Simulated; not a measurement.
# 1T-HfTe2 bilayer (AA) in a perpendicular field

Wanted: the out-of-plane response of the 1T-HfTe2 bilayer (AA). A positive field points along +c.

Program: an electronic-structure code. Level of theory: plane-wave DFT, PBE-D4, built-in PAW, in the first sound run; inputs show where later runs differ. Results are calculated unless marked as measured.

### Step 1. Starting point

The cell holds 6 atoms: 4 Te and 2 Hf. Its edges and angles: a = 3.970 Å, b = 3.970 Å, c = 52.786 Å, α = 90.0°, β = 90.0°, γ = 120.0°. Regions: layer 1: 1T-HfTe2, 3 atoms (2 Te and 1 Hf); layer 2: 1T-HfTe2, 3 atoms (2 Te and 1 Hf). Vacuum lies along c.

### Step 2. Relaxing the slab

The starting cell is a guess, so the in-plane lattice and the atoms are relaxed first, with the slab cut off from its images along the normal.

input.yaml reads:

```yaml
crystal:
  lattice:
    - [3.97, 0.0, 0.0]
    - [-1.985, 3.438120853, 0.0]
    - [0.0, 0.0, 52.7862946586]
  atoms:
    - { symbol: Te, position: [0.6666666667, 0.3333333333, 0.3968833224] }
    - { symbol: Hf, position: [0.0, 0.0, 0.4328126043] }
    - { symbol: Te, position: [0.3333333333, 0.6666666667, 0.4687418863] }
    - { symbol: Te, position: [0.6666666667, 0.3333333333, 0.5312581137] }
    - { symbol: Hf, position: [0.0, 0.0, 0.5671873957] }
    - { symbol: Te, position: [0.3333333333, 0.6666666667, 0.6031166776] }
  periodic: [true, true, false]
kpoints:
  mp_grid: { grid: [12, 12, 1] }
hamiltonian:
  xc: pbe
  dispersion: d4
scf:
  occupations: { method: fermi_dirac, width: 0.05 }
  convergence: { dr2_threshold: 1.0e-09 }
relax:
  f_tol: 0.004
  max_steps: 90
  cell: {}
output:
  write_potential: true
  write_density: true
  volumetric_format: npy
```

Launch:

```sh
$ dft run input.yaml --threads 4 --pin off --max-ram 6144MiB --backend cpu --events-out ev --progress --plain --runs-dir out
```

Numbers of over 12 decimals in the logs are rounded to 6 here.

The program printed:

```text
Warning: relax.cell: scf.convergence.dr2_threshold = 1e-9 eV is looser than the 1.37539819238e-10 eV advised for a relaxation that steers and ends on the stress (1e-10 eV for each atom of the cell: 6, times the square of relax.cell.stress_2d_tol = 0.05 N/m over 20.9 Å (the atoms' height at the walk's start and 5 Å past either face), 2.394e-2 GPa, over a crystal's default 0.05). What an SCF threshold leaves in a stress goes as its square root, and in the free energy as the threshold itself, and one threshold admits the most on a small cell: [figures from the program's tests cut] Set scf.convergence.dr2_threshold to 1.37539819238e-10 eV or tighter. [rest of the remark cut]
Engine: dft, x86_64-unknown-linux-gnu
Pseudopotentials: kind: paw
Pseudopotential: Te, paw, valence charge 16, recommended cutoff 420 eV (normal), Te.paw
Pseudopotential: Hf, paw, valence charge 26, recommended cutoff 420 eV (normal), Hf.paw
Functional definition: PBE
  parameter kappa = 0.804
  parameter beta = 0.066725
  exchange = pbe_x(kappa = kappa, mu = beta*pi^2/3)
  correlation = pbe_c(beta = beta)
Crystal: 6 atoms, lattice volume = 720.498 Å³
Basis set: ecut = 420 eV, 14241 PW (Γ), exchange–correlation on 54×54×720 points (8 copies of the dense FFT grid, shifted against one another)
Bands: 70, of which v1, the nominal top of the filled ones, is band 58 counted from 1 (57 counted from 0)
Symmetry: 12 space group operations
Space group: P-3m1 (ITA 164), of the structure as read, at distance tolerance 9.0e-5 Å
k-points: 19 of 144
Non-local potential: Te, projectors of the file, l = 0: 2, l = 1: 2, l = 2: 2, l = 3: 2
Non-local potential: Hf, projectors of the file, l = 0: 3, l = 1: 2, l = 2: 2, l = 3: 3
PAW form: soft (Blöchl's): semilocal exchange-correlation on the pseudo side does not see the compensation charge
PAW one-centre angular grid: Te, 590 points (default); XC on 64 Gauss nodes
PAW one-centre angular grid: Hf, 590 points (default); XC on 64 Gauss nodes
Initial density: superposition of atomic densities (neutral atoms: chi_scale 0, normalization atom), corrected by the library's trained network
Initial wavefunctions: pseudopotential atomic-orbital guess
Functional: x = pbe(κ = 0.804, μ = 0.219515), c = pbe(β = 0.066725)
SCF iter   1: F=—  HF=-59369.096986 eV  |F-HF|=—  |Δ(HF+E_count)|=         —  Δρ=8.26e-4  dr2=1.23e-2  ethr=1.77e-3  ⟨swp⟩=11.4  Hψ=6677  notcnv=0  defer=22
preconditioner: auto → LDOS  [metal: Δε(μ)=0.042 eV  Ē_g=11.233 eV  σ=0.050 eV  W_gap=0.21  n_scr=122 (ndim 8)  ℏωp=10.7 eV  f_vac=0.724  D(μ)=1.73/eV (n_scr^D=10)  β→1.0]
SCF iter   2: F=—  HF=-59369.106467 eV  |F-HF|=—  |Δ(HF+E_count)|=   9.48e-3  Δρ=8.94e-4  dr2=3.81e-2  ethr=1.06e-5  ⟨swp⟩=4.0  Hψ=3505  notcnv=0  defer=75
SCF iter   3: F=—  HF=-59369.100702 eV  |F-HF|=—  |Δ(HF+E_count)|=   5.77e-3  Δρ=1.97e-4  dr2=1.23e-3  ethr=1.06e-5  ⟨swp⟩=3.0  Hψ=2507  notcnv=0  defer=75
SCF iter   4: F=—  HF=-59369.100574 eV  |F-HF|=—  |Δ(HF+E_count)|=   1.28e-4  Δρ=6.57e-5  dr2=3.74e-5  ethr=1.06e-6  ⟨swp⟩=3.0  Hψ=2033  notcnv=0  defer=75
SCF iter   5: F=—  HF=-59369.100556 eV  |F-HF|=—  |Δ(HF+E_count)|=   1.78e-5  Δρ=1.82e-5  dr2=8.37e-6  ethr=3.22e-8  ⟨swp⟩=3.5  Hψ=2781  notcnv=0  defer=75
SCF iter   6: F=—  HF=-59369.100610 eV  |F-HF|=—  |Δ(HF+E_count)|=   5.41e-5  Δρ=5.97e-6  dr2=6.53e-7  ethr=7.21e-9  ⟨swp⟩=3.1  Hψ=2651  notcnv=0  defer=75
SCF iter   7: F=—  HF=-59369.100610 eV  |F-HF|=—  |Δ(HF+E_count)|=   2.80e-8  Δρ=2.21e-6  dr2=8.47e-8  ethr=5.63e-10  ⟨swp⟩=3.1  Hψ=2596  notcnv=0  defer=75
SCF iter   8: F=—  HF=-59369.100610 eV  |F-HF|=—  |Δ(HF+E_count)|=   1.24e-7  Δρ=5.75e-7  dr2=3.06e-9  ethr=7.30e-11  ⟨swp⟩=3.1  Hψ=2286  notcnv=0  defer=73
SCF iter   9: F=-59369.100610 eV  HF=-59369.100610 eV  |F-HF|=6.56e-9  |Δ(HF+E_count)|=   1.57e-8  Δρ=2.26e-7  dr2=7.29e-10  ethr=1.00e-12  ⟨swp⟩=11.8  Hψ=9536  notcnv=0
SCF 1 converged in 9 iterations: F = -59369.100610 eV  dr2 = 7.29e-10
  greatest PAW one-centre occupation: 0.998 electrons in one spin orbital (limit 2), on the Hf atom at site 4 (counted from 0), in its partial waves of l = 3
relax step   1: F+E_penalty+E_count = -59369.10061024 eV  Δ(F+E_penalty+E_count) = +0.000e0 eV  max|allowed force component| = 1.101e0 eV/Å  Δτ_max = 0.0000 Å  P = -5.976 N/m  Ω = 720.498 Å³  fix = [c, alpha, beta]  reactions: c -0.000 N/m  (9 SCF iters, accepted)
Crystal: 6 atoms, lattice volume = 708.830 Å³
Basis set: ecut = 420 eV, 14025 PW (Γ), exchange–correlation on 54×54×720 points (8 copies of the dense FFT grid, shifted against one another)
Initial density: handed on by an earlier stage of this run
Initial wavefunctions: those handed on with the density
iter 1 solved again at ethr=4.15e-4 eV; its pass at ethr=3.10e-3 eV (dr2=4.82e-1 eV) is discarded
SCF iter   1: F=—  HF=-59369.403699 eV  |F-HF|=—  |Δ(HF+E_count)|=         —  Δρ=4.61e-3  dr2=4.88e-1  ethr=4.15e-4  ⟨swp⟩=3.8  Hψ=7444  notcnv=0
preconditioner: auto → LDOS  [metal: Δε(μ)=0.048 eV  Ē_g=11.511 eV  σ=0.050 eV  W_gap=0.24  n_scr=110 (ndim 8)  ℏωp=10.8 eV  f_vac=0.731  D(μ)=2.00/eV (n_scr^D=12)  β→1.0]
SCF iter   2: F=—  HF=-59369.408606 eV  |F-HF|=—  |Δ(HF+E_count)|=   4.91e-3  Δρ=3.53e-3  dr2=5.08e-1  ethr=4.15e-4  ⟨swp⟩=6.2  Hψ=3355  notcnv=0  defer=14
SCF iter   3: F=—  HF=-59369.327215 eV  |F-HF|=—  |Δ(HF+E_count)|=   8.14e-2  Δρ=7.17e-4  dr2=1.24e-2  ethr=4.15e-4  ⟨swp⟩=4.0  Hψ=2238  notcnv=0  defer=50
SCF iter   4: F=—  HF=-59369.324953 eV  |F-HF|=—  |Δ(HF+E_count)|=   2.26e-3  Δρ=1.84e-4  dr2=1.63e-4  ethr=1.07e-5  ⟨swp⟩=3.4  Hψ=2384  notcnv=0  defer=57
SCF iter   5: F=—  HF=-59369.325157 eV  |F-HF|=—  |Δ(HF+E_count)|=   2.04e-4  Δρ=8.62e-5  dr2=8.60e-5  ethr=1.41e-7  ⟨swp⟩=3.3  Hψ=2794  notcnv=0  defer=57
SCF iter   6: F=—  HF=-59369.325161 eV  |F-HF|=—  |Δ(HF+E_count)|=   3.23e-6  Δρ=2.58e-5  dr2=3.43e-6  ethr=7.41e-8  ⟨swp⟩=2.8  Hψ=2379  notcnv=0  defer=57
SCF iter   7: F=—  HF=-59369.325223 eV  |F-HF|=—  |Δ(HF+E_count)|=   6.25e-5  Δρ=1.57e-5  dr2=1.47e-6  ethr=2.96e-9  ⟨swp⟩=3.4  Hψ=3078  notcnv=0  defer=57
SCF iter   8: F=—  HF=-59369.325223 eV  |F-HF|=—  |Δ(HF+E_count)|=   3.95e-7  Δρ=6.26e-6  dr2=2.36e-7  ethr=1.26e-9  ⟨swp⟩=2.7  Hψ=2544  notcnv=0  defer=57
SCF iter   9: F=—  HF=-59369.325223 eV  |F-HF|=—  |Δ(HF+E_count)|=   3.17e-9  Δρ=9.15e-7  dr2=9.82e-9  ethr=2.04e-10  ⟨swp⟩=3.0  Hψ=2666  notcnv=0  defer=57
SCF iter  10: F=—  HF=-59369.325223 eV  |F-HF|=—  |Δ(HF+E_count)|=   2.55e-9  Δρ=3.70e-7  dr2=2.16e-9  ethr=8.47e-12  ⟨swp⟩=3.2  Hψ=2991  notcnv=0  defer=57
[...]
SCF iter   6: F=—  HF=-59369.437061 eV  |F-HF|=—  |Δ(HF+E_count)|=   1.93e-5  Δρ=1.79e-5  dr2=3.61e-6  ethr=2.13e-8  ⟨swp⟩=3.1  Hψ=2723  notcnv=0
SCF iter   7: F=—  HF=-59369.437118 eV  |F-HF|=—  |Δ(HF+E_count)|=   5.72e-5  Δρ=7.05e-6  dr2=6.46e-7  ethr=3.12e-9  ⟨swp⟩=3.8  Hψ=2767  notcnv=0
SCF iter   8: F=—  HF=-59369.437119 eV  |F-HF|=—  |Δ(HF+E_count)|=   8.31e-7  Δρ=1.85e-6  dr2=1.72e-8  ethr=5.57e-10  ⟨swp⟩=3.4  Hψ=2562  notcnv=0
SCF iter   9: F=—  HF=-59369.437119 eV  |F-HF|=—  |Δ(HF+E_count)|=   1.29e-7  Δρ=7.90e-7  dr2=3.90e-9  ethr=1.48e-11  ⟨swp⟩=3.1  Hψ=3063  notcnv=0
SCF iter  10: F=-59369.437119 eV  HF=-59369.437119 eV  |F-HF|=6.55e-9  |Δ(HF+E_count)|=   1.14e-8  Δρ=2.64e-7  dr2=3.16e-10  ethr=1.00e-12  ⟨swp⟩=11.7  Hψ=9794  notcnv=0
SCF 3 converged in 10 iterations: F = -59369.437119 eV  dr2 = 3.16e-10
relax step   3: F+E_penalty+E_count = -59369.43711916 eV  Δ(F+E_penalty+E_count) = -1.119e-1 eV  max|allowed force component| = 5.333e-2 eV/Å  Δτ_max = 0.1905 Å  P = -0.753 N/m  Ω = 704.830 Å³  energy of the carried Pulay correction = +6.841e-4 eV  fix = [c, alpha, beta]  reactions: c -0.000 N/m  (10 SCF iters, accepted)
[...]
relax step   4: F+E_penalty+E_count = -59369.42800103 eV  Δ(F+E_penalty+E_count) = +9.118e-3 eV  max|allowed force component| = 1.796e-1 eV/Å  Δτ_max = 0.1932 Å  P = +0.050 N/m  Ω = 698.962 Å³  energy of the carried Pulay correction = +9.442e-4 eV  fix = [c, alpha, beta]  (10 SCF iters, rejected (line search))
[...]
relax step   5: F+E_penalty+E_count = -59369.44633918 eV  Δ(F+E_penalty+E_count) = -9.220e-3 eV  max|allowed force component| = 2.019e-2 eV/Å  Δτ_max = 0.0603 Å  P = -0.121 N/m  Ω = 700.347 Å³  energy of the carried Pulay correction = +8.826e-4 eV  fix = [c, alpha, beta]  reactions: c -0.000 N/m  (10 SCF iters, accepted)
[...]
relax step   6: F+E_penalty+E_count = -59369.44722397 eV  Δ(F+E_penalty+E_count) = -8.848e-4 eV  max|allowed force component| = 1.853e-2 eV/Å  Δτ_max = 0.0267 Å  P = -0.032 N/m  Ω = 698.289 Å³  energy of the carried Pulay correction = +9.742e-4 eV  fix = [c, alpha, beta]  reactions: c -0.000 N/m  (8 SCF iters, accepted)
[...]
relax step   7: F+E_penalty+E_count = -59369.44727859 eV  Δ(F+E_penalty+E_count) = -5.462e-5 eV  max|allowed force component| = 7.902e-4 eV/Å  Δτ_max = 0.0024 Å  P = +0.007 N/m  Ω = 698.695 Å³  energy of the carried Pulay correction = +9.561e-4 eV  fix = [c, alpha, beta]  reactions: c +0.000 N/m  (6 SCF iters, accepted)
Initial wavefunctions: pseudopotential atomic-orbital guess (no wavefunctions were taken with the density)
iter 1 solved again at ethr=1.75e-7 eV; its pass at ethr=3.10e-3 eV (dr2=2.02e-4 eV) is discarded
SCF iter   1: F=—  HF=-59369.446211 eV  |F-HF|=—  |Δ(HF+E_count)|=         —  Δρ=1.57e-5  dr2=2.44e-7  ethr=1.75e-7  ⟨swp⟩=6.8  Hψ=12508  notcnv=0
preconditioner: auto → LDOS  [metal: Δε(μ)=0.054 eV  Ē_g=11.437 eV  σ=0.050 eV  W_gap=0.26  n_scr=110 (ndim 8)  ℏωp=10.9 eV  f_vac=0.735  D(μ)=1.61/eV (n_scr^D=10)  β→1.0]
SCF iter   2: F=—  HF=-59369.446252 eV  |F-HF|=—  |Δ(HF+E_count)|=   4.07e-5  Δρ=1.35e-5  dr2=1.01e-6  ethr=2.10e-10  ⟨swp⟩=4.9  Hψ=4393  notcnv=0
SCF iter   3: F=—  HF=-59369.446250 eV  |F-HF|=—  |Δ(HF+E_count)|=   1.95e-6  Δρ=4.63e-6  dr2=2.82e-7  ethr=2.10e-10  ⟨swp⟩=3.4  Hψ=3115  notcnv=0
SCF iter   4: F=—  HF=-59369.446250 eV  |F-HF|=—  |Δ(HF+E_count)|=   5.76e-8  Δρ=8.83e-7  dr2=2.02e-8  ethr=2.10e-10  ⟨swp⟩=3.0  Hψ=2994  notcnv=0
SCF iter   5: F=-59369.446250 eV  HF=-59369.446250 eV  |F-HF|=6.69e-10  |Δ(HF+E_count)|=   1.53e-9  Δρ=2.54e-7  dr2=5.21e-10  ethr=1.00e-12  ⟨swp⟩=15.6  Hψ=12271  notcnv=0
SCF 8 converged in 5 iterations: F = -59369.446250 eV  dr2 = 5.21e-10
relax step   8: F+E_penalty+E_count = -59369.44624993 eV  Δ(F+E_penalty+E_count) = +1.029e-3 eV  max|allowed force component| = 9.114e-4 eV/Å  Δτ_max = 0.0000 Å  P = +0.009 N/m  Ω = 698.695 Å³  fix = [c, alpha, beta]  reactions: c +0.000 N/m  stress off target by 9.12e-3 N/m on what of the cell is left free  SCF on the basis re-selected at this cell (its energy is not comparable with the rows above)  (5 SCF iters)
basis re-selected at this cell: Δ(F+E_penalty+E_count) = +1.029e-3 eV, ΔP = +0.002 N/m vs the last step (what re-selecting the basis moved, of the pressure what is left beyond the Pulay correction that the steps carried, after the strain that the cell walked since its last selection, with what the two solves' SCF thresholds leave and, on support functions, any second-order correction that the steps lacked; it is no m [...]
WARN: The output density's exchange-correlation potential varies sharply where the density is thin. Do not read a vacuum level from v_tot or v_xc, or from such a field of the output density. On a cell that repeats whose density bears no net charge and no dipole along the vacuum's axis use v_es (v_loc + v_h of the components); under efield.dipole_correction with no amplitude use v_es + v_field, which holds any externa [...]
SCF converged after 5 iterations
Free energy (F): -59369.446250 eV
Harris-Foulkes:  -59369.446250 eV  (|F-HF|=6.69e-10)
Internal energy: -59369.433394 eV  (E = F + TS)
E sigma→0 (E₀):  -59369.439822 eV
Entropy (-TS):   -0.012856 eV (-2.143 meV/atom)
Fermi energy:    -4.741411 eV
--- Per-component energies (eV) ---
  E_band       = -3142.330629
  E_kinetic    = 1564.836337
  E_local      = -849412.391861  (includes V_loc(G=0)·N_el)
  E_nonlocal   = -3728.924647
  E_hartree    = 424025.973463
  E_xc         = -1096.124478
  E_vxc        = -947.603875  (∫ρ·V_xc dr)
  E_paw        = -32503.350572  (= ΣΔE_a)
  E_vpaw       = 1329.816782  (= ΣTr[D̂ρ^β])
  E_aug_tail   = -0.000810  (compensation charges beyond the density's cutoff)
  E_ewald      = 401782.560526
  E_disp       = -2.011353  (pairwise vdW)
  E_smearing   = -0.012856  (= −TS)
  E_closure    = 0.000000  (closes the sum)
  Σ components = -59369.446250   (vs F -59369.446250, Δ=0.00e0)
--- Forces (eV/Å), atoms counted from 1 ---
  atom   1  Te     0.00000000    -0.00000000    -0.00007538
  atom   2  Hf    -0.00000000     0.00000000    -0.00027433
  atom   3  Te    -0.00000000     0.00000000     0.00091145
  atom   4  Te    -0.00000000    -0.00000000    -0.00091145
  atom   5  Hf     0.00000000    -0.00000000     0.00027433
  atom   6  Te     0.00000000     0.00000000     0.00007538
  max |Σ_I F_I| component: 2.31e-18 eV/Å
--- 2D stress c σ (N/m, compression-positive) ---
        0.009116      -0.000000       0.000000
        0.000000       0.009116       0.000000
        0.000000       0.000000       0.000000
  P = ½ c Tr σ = 0.0091 N/m
--- Band table (eV; the first three rows and the last of 19) ---
  k-point 0: bands = [... 54 lower, -4.3864, -4.3864, -4.2337, -4.2337, -3.8823, -3.7572, -3.7572, -3.7431, ... 8 higher]
  k-point 1: bands = [... 54 lower, -5.1686, -5.0591, -4.7746, -4.6295, -3.8881, -3.7387, -3.3940, -3.3781, ... 8 higher]
  k-point 2: bands = [... 54 lower, -6.0746, -5.3623, -5.2729, -5.1159, -4.0850, -3.9609, -3.0941, -2.9265, ... 8 higher]
  k-point 18: bands = [... 54 lower, -7.1055, -7.1055, -6.8422, -6.8422, -3.0995, -3.0376, -2.8428, -2.8428, ... 8 higher]
  the weakly bound empty levels are not read free of the cell's end (no_gap_told)
--- Relaxed structure (7 steps of the walk, 6 accepted, 1 SCFs on fresh bases) ---
  F+E_penalty+E_count = -59369.44624993 eV   max|allowed force component| = 9.114e-4 eV/Å   (the final SCF, on the basis selected at the relaxed cell)
  cell:  # Å, volume = 698.6954 Å³
    - [3.909471, 0, 0]
    - [-1.954736, 3.385701, 0]
    - [0, 0, 52.7862946586]
  atoms:
    - { symbol: Te, position: [0.666667, 0.333333, 0.402978] }
    - { symbol: Hf, position: [4.065483131385065e-18, 0, 0.436944] }
    - { symbol: Te, position: [0.333333, 0.666667, 0.470751] }
    - { symbol: Te, position: [0.666667, 0.333333, 0.529249] }
    - { symbol: Hf, position: [-4.065483131385064e-18, 0, 0.563056] }
    - { symbol: Te, position: [0.333333, 0.666667, 0.597022] }
```

Run time: 71 s. Hardware: 4 threads of Intel Xeon Platinum 8559C (Emerald Rapids), shared host; peak memory 1.9 GiB.

The steps of the relaxation:

```csv
step,energy less that of the first step (eV),largest force component (eV/Å),volume (Å³)
1,0.0000,1.1006,720.50
2,-0.2246,0.6718,708.83
3,-0.3365,0.0533,704.83
4,-0.3274,0.1796,698.96
5,-0.3457,0.0202,700.35
6,-0.3466,0.0185,698.29
7,-0.3467,0.0008,698.70
8*,-0.3456,0.0009,698.70
```

Relaxation steps marked * repeat the geometry before them on a plane-wave basis chosen anew for their cell, so energy and pressure can jump there. Relaxation step 4 was tried and not accepted.

The run keeps the 12 symmetry operations that it works with, so distortions that break them were not tested.

```csv
cell as run,before,after,change
a (Å),3.970,3.909,-1.5 %
b (Å),3.970,3.909,-1.5 %
```

The atoms that moved most (Å, along periodic axes as changes of fractional coordinates times the final cell, across vacuum about the mean position):

```csv
atom,dx,dy,dz,length
Te1,0.000,0.000,0.322,0.322
Te6,0.000,0.000,-0.322,0.322
Hf2,0.000,0.000,0.218,0.218
Hf5,0.000,0.000,-0.218,0.218
Te4,0.000,0.000,-0.106,0.106
Te3,0.000,0.000,0.106,0.106
```

Final coordinates:

```xyz
6
Lattice="3.9095 0.0000 0.0000 -1.9547 3.3857 0.0000 0.0000 0.0000 52.7863" Properties=species:S:1:pos:R:3
Te    1.9547    1.1286   21.2717
Hf    0.0000    0.0000   23.0646
Te    0.0000    2.2571   24.8492
Te    1.9547    1.1286   27.9371
Hf    0.0000    0.0000   29.7217
Te    0.0000    2.2571   31.5146
```

This step gave:

| Property | Result |
| --- | --- |
| energy at zero smearing | -59369.4398 eV |

The lattice constant a goes from 3.970 to 3.909 Å.

(Part 1 of 4 ends here.)

[Logs are printed without paths, hosts, clocks, repeated set-up lines and the standing remarks that a program may print on its own settings, such as how far it seeks lower states.]

[Hosts, paths, dates, database ids (printed as entryN), source tags and the programs' standing remarks are cut or masked in the printed files.]

[Maps of the electrostatic potential energy from the program leave out the sawtooth potential of an applied field or a dipole correction, so their vacuum need not be flat; planar profiles and work functions include it.]
